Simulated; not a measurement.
# What Al on a Ga site does to random wurtzite alloy of AlN and GaN

The script relaxes the atoms with and without Al on a Ga site and compares the neighbourhood of the site.

Main program and level: unnamed code; Kohn-Sham DFT, PBE, PAW set soft_1, plane waves.

**1. Starting point**

The cell holds 72 atoms: 27 Ga, 36 N and 9 Al. Its edges and angles: a = 9.509 Å, b = 9.509 Å, c = 10.268 Å, α = 90.0°, β = 90.0°, γ = 120.0°. Wurtzite AlN, 3 x 3 x 2 conventional cells, 27 of 36 Al sites given to Ga at random (x = 0.750), lattice by Vegard's rule (a = 3.17 A, c = 5.134 A); not relaxed, displaced by a Gaussian of 0.02 A.

**2. Running it**

ASE makes the structure inside the script; the seeds are typed, so the same atoms come back each time. The cell is 8.2 Å or more across in its periodic directions, and the Γ point alone is taken as a first sampling. That is coarse for a crystal this narrow. A smearing of 0.025 eV is typed, for levels that come near the Fermi level; it changes nothing where a wide gap is open. The PAW files are read from a folder beside the script (unnamed code's set soft_1), and the density starts from superposed atoms. No cutoff is typed, so the potentials' recommended one is used (420 eV). Relaxations have a force tolerance of 0.05 eV/Å and at most 120 steps, at fixed cell. The atoms of both cells are relaxed, so that the comparison isn't against displaced atoms; any strain of the cell stays.

substitute.py reads:

```python
import time
import warnings
from pathlib import Path
import numpy as np
from ase.build import bulk
from ase.geometry import find_mic
import dft as az

warnings.simplefilter("ignore", az.DeckWarning)
u = bulk('AlN', 'wurtzite', a=3.1698, c=5.1342, u=0.3782)
atoms = u.repeat([3, 3, 2])
rng = np.random.default_rng(40281)
sites = rng.permutation([a.index for a in atoms if a.symbol == 'Al'])
new = ['Ga'] * 27
for k, e in zip(sites, new): atoms[k].symbol = e
atoms.rattle(0.02, seed=40281)
atoms.wrap()
print("formula", atoms.get_chemical_formula(mode="reduce") if len(atoms) < 20 else atoms.get_chemical_formula())
print("cell (A, deg)", np.round(atoms.cell.cellpar(), 3))

def setup(atoms):
    return (
        az.Crystal.from_ase(atoms)
        .calculation()
        .functional("pbe")
        .pseudopotentials("paw", paw={"folder": "./paw"}, xc_functional="pbe")
        .kpoints(1, 1, 1)
        .occupations("fermi_dirac", width=0.025)
    )

def relaxed(atoms):
    steps = []
    calc = setup(atoms).relax(force_tolerance=0.05, max_steps=120).forces()
    keep = lambda event: steps.append(event["data"]) if event["event"] == "relax_step" and event["data"].get("accepted", True) else None
    try:
        az.Session.from_yaml(calc.to_yaml()).plan(threads=4).execute(on_event=keep)
    except az.NonConvergedError as error:
        print("relaxation stopped at the step limit:", str(error).split(". ")[0])
    final = atoms.copy()
    final.set_cell(steps[-1].get("cell_ang", atoms.cell))
    final.positions = steps[-1]["positions_ang"]
    print(f"{len(steps)} steps, energy change {steps[-1]['lagrangian_ev'] - steps[0]['lagrangian_ev']:+.3f} eV, largest force component {steps[-1]['allowed_force_max_ev_ang']:.3f} eV/A", flush=True)
    return final

def gap_of(report):
    e = np.concatenate(report["eigenvalues_ev"]); f = np.concatenate(report["occupations"])
    f = f / f.max()  # a half-filled level counts on both sides, so the gap is then zero
    return e[f > 0.3].max(), e[f < 0.7].min()

site = 42
where = atoms.positions[site].copy()
changed = atoms.copy()
changed[site].symbol = "Al"
valence = {'Al': 3, 'N': 5, 'Ga': 13}
results = {}
for name, cell in (("as built", atoms), ("Al on site 42", changed)):
    start = time.time()
    final = relaxed(cell)
    final.set_constraint()
    out = setup(final).forces().band_table().populations(orbitals="intrinsic").run(threads=4)
    r = out.report
    rows = np.genfromtxt(Path(out.write_results(name.replace(" ", "_"))) / "populations.tsv", dtype=str, comments="#")
    q = np.array([valence[x] for x in final.symbols]) - np.bincount(rows[:, 0].astype(int), weights=rows[:, 4:].astype(float).sum(1))
    homo, lumo = gap_of(r)
    results[name] = r["free_energy_ev"]
    print(f"\n{name}: F = {r['free_energy_ev']:.4f} eV, gap {max(lumo - homo, 0):.3f} eV, moment {r['magnetization_mub']:.2f} muB, largest force {np.linalg.norm(r['forces_ev_ang'], axis=1).max():.3f} eV/A, {time.time() - start:.0f} s")
    centre = final.positions[site] if len(final) == len(atoms) else where
    where = centre
    d = np.linalg.norm(find_mic(final.positions - centre, final.cell)[0], axis=1)
    moved = np.linalg.norm(find_mic(final.positions - cell.positions, final.cell)[0], axis=1)
    print("  nearest the site: atom, distance (A), charge (e), move in the relaxation (A)")
    for a in np.argsort(d)[:9]:
        print(f"  {final.symbols[a]:2s}{a:4d} {d[a]:7.3f} {q[a]:+7.3f} {moved[a]:7.3f}")
    levels = np.sort(np.concatenate(r["eigenvalues_ev"])) - r["fermi_energy_ev"]
    middle = np.searchsorted(levels, 0)
    print("  levels about E_F (eV):", levels[max(middle - 6, 0) : middle + 6].round(2).tolist())
first, second = results.values()
print(f"\nF(changed) - F(as built) = {second - first:.3f} eV (no chemical potentials taken off)")
```

Launch:

```bash
> python substitute.py
```

What it wrote:

```text
formula Al9Ga27N36
cell (A, deg) [  9.509   9.509  10.268  90.     90.    120.   ]
4 steps, energy change -1.541 eV, largest force component 0.034 eV/A

as built: F = -120846.7804 eV, gap 2.403 eV, moment 0.00 muB, largest force 0.037 eV/A, 26 s
  nearest the site: atom, distance (A), charge (e), move in the relaxation (A)
  Ga  42   0.000  +0.799   0.016
  N   51   1.946  -0.810   0.042
  N   41   1.954  -0.882   0.081
  N   27   1.962  -0.946   0.078
  N   43   1.963  -0.943   0.076
  Al  24   3.122  +1.113   0.052
  Ga  28   3.131  +0.799   0.053
  Ga  40   3.146  +0.804   0.035
  Ga  10   3.148  +0.795   0.037
  levels about E_F (eV): [-1.74, -1.61, -1.6, -1.23, -1.22, -1.21, 1.19, 3.34, 3.39, 3.51, 3.72, 3.74]
4 steps, energy change -1.553 eV, largest force component 0.007 eV/A

Al on site 42: F = -117603.2032 eV, gap 2.426 eV, moment 0.00 muB, largest force 0.008 eV/A, 20 s
  nearest the site: atom, distance (A), charge (e), move in the relaxation (A)
  Al  42   0.000  +1.102   0.019
  N   51   1.892  -0.878   0.082
  N   41   1.901  -0.950   0.045
  N   27   1.907  -1.010   0.087
  N   43   1.908  -1.008   0.068
  Ga  28   3.108  +0.793   0.061
  Al  24   3.114  +1.109   0.055
  Ga  52   3.133  +0.806   0.057
  Al  44   3.137  +1.106   0.016
  levels about E_F (eV): [-1.77, -1.61, -1.6, -1.25, -1.24, -1.22, 1.21, 3.33, 3.4, 3.57, 3.7, 3.72]

F(changed) - F(as built) = 3243.577 eV (no chemical potentials taken off)
```

Elapsed: 46 s, on 4 threads of Intel Xeon 6975P-C (Granite Rapids), shared host; peak memory 1.3 GiB.

**3. Summary of results**

* distance to the 4 nearest N: 1.956 → 1.902 Å on average
* energy difference, no chemical potentials: 3243.6 eV
* gap on the mesh: 2.40 → 2.43 eV

With Al in place of Ga the distance from the site to its first shell goes from 1.956 to 1.902 Å for the 4 N. The distance between filled and empty levels goes from 2.40 to 2.43 eV. The levels of the two cells aren't aligned or projected, so a change can't be laid to the new atom's own level or to a shifted band edge. Only the neutral cell was run, with its images one cell apart, and the energy difference becomes a formation energy only with chemical potentials. Unless the band edges fold onto the sampled k-points, the gap at this level is narrower than the printed one, by up to an eV in wide bands, and a small gap may close. Local and semilocal functionals put gaps too low. The k-sampling is coarse for a crystal this narrow and wasn't tested: gaps can be off by tenths of an eV or more and small forces by their own size; differences on the same mesh are the more reliable part, a hybrid's apart.

[Logs are printed without paths, hosts, clocks, repeated set-up lines and the standing remarks that a program may print on its own settings, such as how far it seeks lower states.]

[Hosts, paths, dates, database ids (printed as entryN), source tags and the programs' standing remarks are cut or masked in the printed files.]

[Scripts of this kind were picked in part by their result: those with far moves, changed bonds, near-zero gaps or large misses at database cells are mostly left out.]
